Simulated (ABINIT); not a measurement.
# AlH3 (Pm-3m): from the cell to the phonon bands

How does AlH3 (Pm-3m) vibrate, and is this structure a minimum?

Method: DFT LDA, scalar-relativistic, plane waves, PseudoDojo stringent norm-conserving pseudopotentials, in ABINIT 10.8.3.

The structure was built from a prototype and need not be the compound's stable phase.

### Step 1. The structure

Symmetry: Pm-3m, No. 221, cubic system. The conventional cell has a = 3.754 Å, b = 3.754 Å, c = 3.754 Å, α = 90.00°, β = 90.00°, γ = 90.00°. Al has 6 H at 1.88 Å nearest. Nearest to H lie 2 Al at 1.88 Å. Farther neighbours are not listed.

### Step 2. A probe with smearing

A first run with smearing and empty bands tells whether the crystal has a gap, which decides between fixed occupations and smearing later on.

The input, probe.abi:

```
# ground state
tolvrs 1.0d-08
prtden 1
prtwf 1
prtpot 1

# basis, mesh and filling
ecut 31.0
ngkpt 6 6 6
nshiftk 1
shiftk 0.0 0.0 0.0
istwfk *1
occopt 7
tsmear 0.005
nband 8
nstep 100
diemac 9.0
prtebands 0
prtgsr 0
useylm 1

# cell and atoms
acell 3*1.0 Angstrom
rprim 
    3.7539 0.0 0.0
    0.0 3.7539 0.0
    0.0 0.0 3.7539
ntypat 2
znucl 13 1
natom 4
typat 1 2 2 2
xred 
    0.0 0.0 0.0
    0.5 0.0 0.0
    0.0 0.5 0.0
    0.0 0.0 0.5
pp_dirpath "./pseudo"
pseudos "Al.upf, H.upf"
```

Launch:

```console
OMP_NUM_THREADS=1 mpirun -n 2 abinit probe.abi > probe.log
```

Numbers of over 12 decimals in the logs are rounded to 6 here.

probe.abo, the main output file:

```text
[banners, grids, parts of the stress and lines that vanish by symmetry left out]
- input  file    -> probe.abi
- output file    -> probe.abo
- root for input  files -> probei
[...]
Symmetries : space group Pm -3 m (#221); Bravais cP (primitive cubic)
[...]
mpw =        3016          nfft =       46656          nkpt =          20
[...]
== DATASET  1 ==================================================================
[...]
cutoff_energies: {ecut:  31.0, pawecutdg:  -1.0, }
[...]
ETOT  1  -4.041847    -4.042E+00 2.472E-02 3.138E+01
 ETOT  2  -4.059163    -1.732E-02 2.023E-03 4.543E-01
 ETOT  3  -4.059365    -2.018E-04 6.903E-04 4.869E-03
 ETOT  4  -4.059365    -4.457E-07 7.792E-04 3.172E-04
 ETOT  5  -4.059365    -1.183E-08 8.760E-05 1.252E-05
 ETOT  6  -4.059365    -7.497E-10 1.181E-04 6.402E-08
 ETOT  7  -4.059365    -4.921E-12 2.647E-05 2.567E-10
 At SCF step    7       vres2   =  2.57E-10 < tolvrs=  1.00E-08 =>converged.
[...]
sigma(1 1)=  3.78343078E-04  sigma(3 2)=  0.00000000E+00
  sigma(2 2)=  3.78343078E-04  sigma(3 1)=  0.00000000E+00
  sigma(3 3)=  3.78343078E-04  sigma(2 1)=  0.00000000E+00
[...]
convergence: {deltae: -4.921E-12, res2:  2.567E-10, residm:  2.647E-05, diffor: null, }
etotal    :  -4.05936542E+00
[...]
sigma(1 1)=  3.78343078E-04  sigma(3 2)=  0.00000000E+00
  sigma(2 2)=  3.78343078E-04  sigma(3 1)=  0.00000000E+00
  sigma(3 3)=  3.78343078E-04  sigma(2 1)=  0.00000000E+00
[...]
- sigma(1 1)=  1.11312376E+01  sigma(3 2)=  0.00000000E+00
- sigma(2 2)=  1.11312376E+01  sigma(3 1)=  0.00000000E+00
- sigma(3 3)=  1.11312376E+01  sigma(2 1)=  0.00000000E+00
[...]
fcart     -0.0000000000E+00 -0.0000000000E+00 -0.0000000000E+00
           strten      3.7834307766E-04  3.7834307766E-04  3.7834307766E-04
================================================================================

[key lines of the parts left out:]
pressure_GPa:  -1.1131E+01
```

Run time: 20 s. Hardware: 2 MPI ranks of AMD EPYC (Zen 3), shared host; 36 s of CPU time.

This step gave:

| Property | Result |
| --- | --- |
| volume per atom | 13.22 Å³ |
| pressure | -11.13 GPa |
| gap on the k-mesh | 0 eV |

No gap opens on this mesh, so smearing is kept; the printed pressure holds the stress of the finite basis too.

### Step 3. Rough relaxation

The typed start is rough, so a first relaxation with smearing and loose thresholds takes it towards rest cheaply.

The input, prerelax.abi:

```
# relaxation
ionmov 2
optcell 2
dilatmx 1.15
chkdilatmx 0
ntime 40
tolmxf 3.0d-04
tolvrs 1.0d-10
prtwf 0
prtden 0
chksymtnons 0

# basis, mesh and filling
ecut 32.0
ecutsm 3.0
ngkpt 4 4 4
nshiftk 1
shiftk 0.0 0.0 0.0
istwfk *1
occopt 7
tsmear 0.005
nband 8
nstep 100
diemac 1000000.0
prtebands 0
prtgsr 0
useylm 1

# cell and atoms
acell 3*1.0 Angstrom
rprim 
    3.7539 0.0 0.0
    0.0 3.7539 0.0
    0.0 0.0 3.7539
ntypat 2
znucl 13 1
natom 4
typat 1 2 2 2
xred 
    0.0 0.0 0.0
    0.5 0.0 0.0
    0.0 0.5 0.0
    0.0 0.0 0.5
pp_dirpath "./pseudo"
pseudos "Al.upf, H.upf"
```

Launch:

```console
OMP_NUM_THREADS=1 mpirun -n 2 abinit prerelax.abi > prerelax.log
```

prerelax.abo, the main output file:

```text
[banners, grids, parts of the stress and lines that vanish by symmetry left out]
- input  file    -> prerelax.abi
- output file    -> prerelax.abo
- root for input  files -> prerelaxi
[...]
Symmetries : space group Pm -3 m (#221); Bravais cP (primitive cubic)
[...]
mpw =        4713          nfft =       91125          nkpt =          10
[...]
== DATASET  1 ==================================================================
[...]
cutoff_energies: {ecut:  32.0, pawecutdg:  -1.0, }
[...]
ETOT  1  -4.042225    -4.042E+00 2.287E-02 6.061E+01
 ETOT  2  -4.059866    -1.764E-02 5.152E-03 4.777E-01
 ETOT  3  -4.059973    -1.068E-04 4.234E-03 1.054E-02
 ETOT  4  -4.059974    -4.488E-07 2.242E-03 9.473E-04
 ETOT  5  -4.059974    -2.486E-08 5.347E-04 3.593E-05
[...]
At SCF step    8       vres2   =  3.85E-11 < tolvrs=  1.00E-10 =>converged.
[...]
ETOT  6  -4.081617     2.665E-14 5.455E-14 1.561E-11
 At SCF step    6       vres2   =  1.56E-11 < tolvrs=  1.00E-10 =>converged.
[...]
sigma(1 1)= -2.21433635E-07  sigma(3 2)=  0.00000000E+00
  sigma(2 2)= -2.21433635E-07  sigma(3 1)=  0.00000000E+00
  sigma(3 3)= -2.21433635E-07  sigma(2 1)=  0.00000000E+00
[...]
convergence: {deltae:  2.665E-14, res2:  1.561E-11, residm:  5.455E-14, diffor: null, }
etotal    :  -4.08161695E+00
[...]
At Broyd/MD step   6, gradients are converged :
[...]
sigma(1 1)= -2.21433635E-07  sigma(3 2)=  0.00000000E+00
  sigma(2 2)= -2.21433635E-07  sigma(3 1)=  0.00000000E+00
  sigma(3 3)= -2.21433635E-07  sigma(2 1)=  0.00000000E+00
[...]
- sigma(1 1)= -6.51480247E-03  sigma(3 2)=  0.00000000E+00
- sigma(2 2)= -6.51480247E-03  sigma(3 1)=  0.00000000E+00
- sigma(3 3)= -6.51480247E-03  sigma(2 1)=  0.00000000E+00
[...]
fcart     -0.0000000000E+00 -0.0000000000E+00 -0.0000000000E+00
           strten     -2.2143363505E-07 -2.2143363505E-07 -2.2143363505E-07
================================================================================

[key lines of the parts left out:]
pressure_GPa:   6.5148E-03
Total energy (etotal) [Ha]= -4.08161694944620E+00
```

Wall time 71 s (2 MPI ranks).

Relaxation path:

| step | energy less that of the first step (eV) | largest force (eV/Å) | volume (Å³) |
| --- | --- | --- | --- |
| 1 | 0.0000 | 0.0000 | 52.90 |
| 2 | -0.1140 | 0.0000 | 51.17 |
| 3 | -0.5286 | 0.0000 | 35.47 |
| 4 | -0.5842 | 0.0000 | 39.77 |
| 5 | -0.5889 | 0.0000 | 38.85 |
| 6 | -0.5889 | 0.0000 | 38.75 |

| conventional cell, symmetrised | before | after | change |
| --- | --- | --- | --- |
| a (Å) | 3.754 | 3.384 | -9.9 % |
| b (Å) | 3.754 | 3.384 | -9.9 % |
| c (Å) | 3.754 | 3.384 | -9.9 % |
| volume (Å³/atom) | 13.22 | 9.69 | -26.7 % |

Final coordinates:

```xyz
4
Lattice="3.3840 0.0000 0.0000 0.0000 3.3840 0.0000 0.0000 0.0000 3.3840" Properties=species:S:1:pos:R:3 pbc="T T T"
Al    0.0000    0.0000    0.0000
H     1.6920    0.0000    0.0000
H     0.0000    1.6920    0.0000
H     0.0000    0.0000    1.6920
```

Numbers from this step:

```
volume per atom   : 9.688 Å³
pressure          : 0.006515 GPa
gap on the k-mesh : 0.4125 eV
```

The volume changes by -26.7 % in this run and stands -26.7 % from the first cell.

### Step 4. Rough relaxation

The cell changed much, so the rough relaxation is repeated on a basis made for the new cell.

prerelax.abi: that of step 3 with these lines changed.

```diff
@@ -15,3 +15,3 @@
 ecutsm 3.0
-ngkpt 4 4 4
+ngkpt 6 6 6
 nshiftk 1
@@ -31,5 +31,5 @@
 rprim 
-    3.7539 0.0 0.0
-    0.0 3.7539 0.0
-    0.0 0.0 3.7539
+    3.383971507 0.0 0.0
+    0.0 3.383971507 0.0
+    0.0 0.0 3.383971507
 ntypat 2
```

prerelax.abo, the main output file:

```text
[banners, grids, parts of the stress and lines that vanish by symmetry left out]
- input  file    -> prerelax.abi
- output file    -> prerelax.abo
- root for input  files -> prerelaxi
[...]
Symmetries : space group Pm -3 m (#221); Bravais cP (primitive cubic)
[...]
mpw =        3468          nfft =       64000          nkpt =          20
[...]
== DATASET  1 ==================================================================
[...]
cutoff_energies: {ecut:  32.0, pawecutdg:  -1.0, }
[...]
ETOT  1  -4.067545    -4.068E+00 1.481E-02 5.069E+01
 ETOT  2  -4.081687    -1.414E-02 2.753E-03 8.041E-01
 ETOT  3  -4.081725    -3.826E-05 1.486E-03 1.394E-01
 ETOT  4  -4.081730    -4.747E-06 7.892E-04 1.614E-03
 ETOT  5  -4.081730    -4.605E-08 4.280E-04 3.168E-06
 ETOT  6  -4.081730    -1.311E-10 1.279E-04 9.291E-08
 ETOT  7  -4.081730    -1.338E-12 7.235E-05 1.209E-09
 ETOT  8  -4.081730    -1.821E-13 2.543E-05 1.856E-12
 At SCF step    8       vres2   =  1.86E-12 < tolvrs=  1.00E-10 =>converged.
[...]
sigma(1 1)=  2.24082506E-08  sigma(3 2)=  0.00000000E+00
  sigma(2 2)=  2.24082506E-08  sigma(3 1)=  0.00000000E+00
  sigma(3 3)=  2.24082506E-08  sigma(2 1)=  0.00000000E+00
[...]
convergence: {deltae: -1.821E-13, res2:  1.856E-12, residm:  2.543E-05, diffor: null, }
etotal    :  -4.08173027E+00
[...]
At Broyd/MD step   1, gradients are converged :
[...]
sigma(1 1)=  2.24082506E-08  sigma(3 2)=  0.00000000E+00
  sigma(2 2)=  2.24082506E-08  sigma(3 1)=  0.00000000E+00
  sigma(3 3)=  2.24082506E-08  sigma(2 1)=  0.00000000E+00
[...]
- sigma(1 1)=  6.59273495E-04  sigma(3 2)=  0.00000000E+00
- sigma(2 2)=  6.59273495E-04  sigma(3 1)=  0.00000000E+00
- sigma(3 3)=  6.59273495E-04  sigma(2 1)=  0.00000000E+00
[...]
fcart     -0.0000000000E+00 -0.0000000000E+00 -0.0000000000E+00
           strten      2.2408250635E-08  2.2408250635E-08  2.2408250635E-08
================================================================================

[key lines of the parts left out:]
pressure_GPa:  -6.5927E-04
Total energy (etotal) [Ha]= -4.08173026808238E+00
```

Run time: 20 s. Hardware: 2 MPI ranks.

Little changed from the start: no atom moved by 0.005 Å and no cell edge by 0.1 %.

Numbers from this step:

* pressure: -6.59e-4 GPa
* gap on the k-mesh: 0.4142 eV

The volume changes by +0.0 % in this run and stands -26.7 % from the first cell.

### Step 5. Relaxation

The harmonic expansion needs vanishing forces, and a free crystal bears no stress, so cell and atoms are brought to rest. Stress is more sensitive to the basis than forces are: the last 3 Ha under the cutoff are smoothed with ecutsm, and the cutoff is raised above that of the later runs.

The input, relax.abi:

```
# relaxation
ionmov 2
optcell 2
dilatmx 1.08
ntime 40
tolmxf 1.0d-05
tolvrs 1.0d-14
prtwf 0
prtden 0
chksymtnons 0

# basis, mesh and filling
ecut 39.0
ecutsm 3.0
ngkpt 8 8 8
nshiftk 1
shiftk 0.0 0.0 0.0
istwfk *1
occopt 3
tsmear 0.01
nband 8
nstep 100
diemac 1000000.0
prtebands 0
prtgsr 0
useylm 1

# cell and atoms
acell 3*1.0 Angstrom
rprim 
    3.383971509 0.0 0.0
    0.0 3.383971509 0.0
    0.0 0.0 3.383971509
ntypat 2
znucl 13 1
natom 4
typat 1 2 2 2
xred 
    0.0 0.0 0.0
    0.5 0.0 0.0
    0.0 0.5 0.0
    0.0 0.0 0.5
pp_dirpath "./pseudo"
pseudos "Al.upf, H.upf"
```

Launch:

```console
OMP_NUM_THREADS=1 mpirun -n 2 abinit relax.abi > relax.log
```

relax.abo, the main output file:

```text
[banners, grids, parts of the stress and lines that vanish by symmetry left out]
- input  file    -> relax.abi
- output file    -> relax.abo
- root for input  files -> relaxi
[...]
Symmetries : space group Pm -3 m (#221); Bravais cP (primitive cubic)
[...]
mpw =        3887          nfft =       64000          nkpt =          35
[...]
== DATASET  1 ==================================================================
[...]
cutoff_energies: {ecut:  39.0, pawecutdg:  -1.0, }
[...]
ETOT  1  -4.065188    -4.065E+00 5.755E-02 5.044E+01
 ETOT  2  -4.082088    -1.690E-02 3.706E-03 7.694E-01
 ETOT  3  -4.082125    -3.693E-05 7.476E-04 1.315E-01
 ETOT  4  -4.082129    -4.559E-06 4.107E-04 1.764E-03
 ETOT  5  -4.082129    -4.887E-08 2.520E-04 4.779E-06
[...]
At SCF step   10       vres2   =  2.91E-17 < tolvrs=  1.00E-14 =>converged.
[...]
sigma(1 1)= -5.69702066E-06  sigma(3 2)=  0.00000000E+00
  sigma(2 2)= -5.69702066E-06  sigma(3 1)=  0.00000000E+00
  sigma(3 3)= -5.69702066E-06  sigma(2 1)=  0.00000000E+00
[...]
convergence: {deltae:  1.954E-14, res2:  2.912E-17, residm:  2.742E-05, diffor: null, }
etotal    :  -4.08212933E+00
[...]
ETOT  1  -4.082130    -4.082E+00 1.008E-05 4.903E-04
[...]
At SCF step    7       vres2   =  2.82E-15 < tolvrs=  1.00E-14 =>converged.
[...]
sigma(1 1)= -4.65050375E-06  sigma(3 2)=  0.00000000E+00
  sigma(2 2)= -4.65050375E-06  sigma(3 1)=  0.00000000E+00
  sigma(3 3)= -4.65050375E-06  sigma(2 1)=  0.00000000E+00
[...]
convergence: {deltae:  1.368E-13, res2:  2.819E-15, residm:  2.807E-07, diffor: null, }
etotal    :  -4.08213003E+00
[...]
ETOT  1  -4.082130    -4.082E+00 3.762E-07 9.737E-03
[...]
ETOT  7  -4.082131     2.451E-13 5.038E-09 5.573E-14
 ETOT  8  -4.082131    -8.260E-14 1.750E-08 4.485E-16
 At SCF step    8       vres2   =  4.48E-16 < tolvrs=  1.00E-14 =>converged.
[...]
sigma(1 1)= -1.18429486E-08  sigma(3 2)=  0.00000000E+00
  sigma(2 2)= -1.18429486E-08  sigma(3 1)=  0.00000000E+00
  sigma(3 3)= -1.18429486E-08  sigma(2 1)=  0.00000000E+00
[...]
convergence: {deltae: -8.260E-14, res2:  4.485E-16, residm:  1.750E-08, diffor: null, }
etotal    :  -4.08213142E+00
[...]
At Broyd/MD step   3, gradients are converged :
[...]
sigma(1 1)= -1.18429486E-08  sigma(3 2)=  0.00000000E+00
  sigma(2 2)= -1.18429486E-08  sigma(3 1)=  0.00000000E+00
  sigma(3 3)= -1.18429486E-08  sigma(2 1)=  0.00000000E+00
[...]
- sigma(1 1)= -3.48431578E-04  sigma(3 2)=  0.00000000E+00
- sigma(2 2)= -3.48431578E-04  sigma(3 1)=  0.00000000E+00
- sigma(3 3)= -3.48431578E-04  sigma(2 1)=  0.00000000E+00
[...]
fcart     -0.0000000000E+00 -0.0000000000E+00 -0.0000000000E+00
           strten     -1.1842948635E-08 -1.1842948634E-08 -1.1842948634E-08
================================================================================

[key lines of the parts left out:]
pressure_GPa:   3.4843E-04
Total energy (etotal) [Ha]= -4.08213141770972E+00
```

Elapsed: 90 s, on 2 MPI ranks; 2.9 min of CPU time.

Little changed from the start: no atom moved by 0.005 Å and no cell edge by 0.1 %.

Read from the output:

```
volume per atom   : 9.715 Å³
pressure          : 3.48e-4 GPa
gap on the k-mesh : 0.4084 eV
```

The volume changes by +0.3 % in this run and stands -26.5 % from the first cell.

### Step 6. Ground state

The response is built on these wavefunctions, so the potential is converged far more tightly than an energy would need. Smearing stays on, as the first look found no gap above 0.3 eV.

The input, gs.abi:

```
# ground state
tolvrs 1.0d-16
prtden 1
prtwf 1
prtpot 1

# basis, mesh and filling
ecut 31.0
ngkpt 8 8 8
nshiftk 1
shiftk 0.0 0.0 0.0
istwfk *1
occopt 3
tsmear 0.01
nband 8
nstep 100
diemac 1000000.0
prtebands 0
prtgsr 0
useylm 1

# cell and atoms
acell 3*1.0 Angstrom
rprim 
    3.387127156 0.0 0.0
    0.0 3.387127156 0.0
    0.0 0.0 3.387127156
ntypat 2
znucl 13 1
natom 4
typat 1 2 2 2
xred 
    0.0 0.0 0.0
    0.5 0.0 0.0
    0.0 0.5 0.0
    0.0 0.0 0.5
pp_dirpath "./pseudo"
pseudos "Al.upf, H.upf"
```

Launch:

```console
OMP_NUM_THREADS=1 mpirun -n 2 abinit gs.abi > gs.log
```

gs.abo, the main output file:

```text
[banners, grids, parts of the stress and lines that vanish by symmetry left out]
- input  file    -> gs.abi
- output file    -> gs.abo
- root for input  files -> gsi
[...]
Symmetries : space group Pm -3 m (#221); Bravais cP (primitive cubic)
[...]
mpw =        2192          nfft =       46656          nkpt =          35
[...]
== DATASET  1 ==================================================================
[...]
cutoff_energies: {ecut:  31.0, pawecutdg:  -1.0, }
[...]
ETOT  1  -4.065667    -4.066E+00 2.740E-02 3.676E+01
 ETOT  2  -4.081902    -1.624E-02 2.998E-03 6.162E-01
 ETOT  3  -4.081946    -4.394E-05 1.278E-03 1.037E-01
 ETOT  4  -4.081951    -5.037E-06 9.941E-04 1.183E-03
 ETOT  5  -4.081951    -4.141E-08 1.219E-04 3.117E-06
[...]
ETOT  9  -4.081951    -1.155E-13 1.732E-05 1.172E-14
 ETOT 10  -4.081951     1.066E-14 1.510E-05 2.666E-17
 At SCF step   10       vres2   =  2.67E-17 < tolvrs=  1.00E-16 =>converged.
[...]
sigma(1 1)=  4.68225327E-06  sigma(3 2)=  0.00000000E+00
  sigma(2 2)=  4.68225327E-06  sigma(3 1)=  0.00000000E+00
  sigma(3 3)=  4.68225327E-06  sigma(2 1)=  0.00000000E+00
[...]
convergence: {deltae:  1.066E-14, res2:  2.666E-17, residm:  1.510E-05, diffor: null, }
etotal    :  -4.08195067E+00
[...]
sigma(1 1)=  4.68225327E-06  sigma(3 2)=  0.00000000E+00
  sigma(2 2)=  4.68225327E-06  sigma(3 1)=  0.00000000E+00
  sigma(3 3)=  4.68225327E-06  sigma(2 1)=  0.00000000E+00
[...]
- sigma(1 1)=  1.37756647E-01  sigma(3 2)=  0.00000000E+00
- sigma(2 2)=  1.37756647E-01  sigma(3 1)=  0.00000000E+00
- sigma(3 3)=  1.37756647E-01  sigma(2 1)=  0.00000000E+00
[...]
fcart     -0.0000000000E+00 -0.0000000000E+00 -0.0000000000E+00
           strten      4.6822532748E-06  4.6822532748E-06  4.6822532748E-06
================================================================================

[key lines of the parts left out:]
pressure_GPa:  -1.3776E-01
```

The job ended after 34 s (2 MPI ranks).

Numbers from this step:

| Property | Result |
| --- | --- |
| pressure | -0.1378 GPa |
| gap on the k-mesh | 0.4074 eV |

The cell stands at -0.14 GPa: the relaxation ran with a smoothed and higher cutoff, and the difference is a stress of the finite basis.

(Part 1 of 5 ends here.)

[Host names and launcher messages were left out of these logs when they were recorded.]

[Logs are printed without paths, hosts, clocks, repeated set-up lines and the standing remarks that a program may print on its own settings, such as how far it seeks lower states.]

[Hosts, paths, dates, database ids (printed as entryN), source tags and the programs' standing remarks are cut or masked in the printed files.]
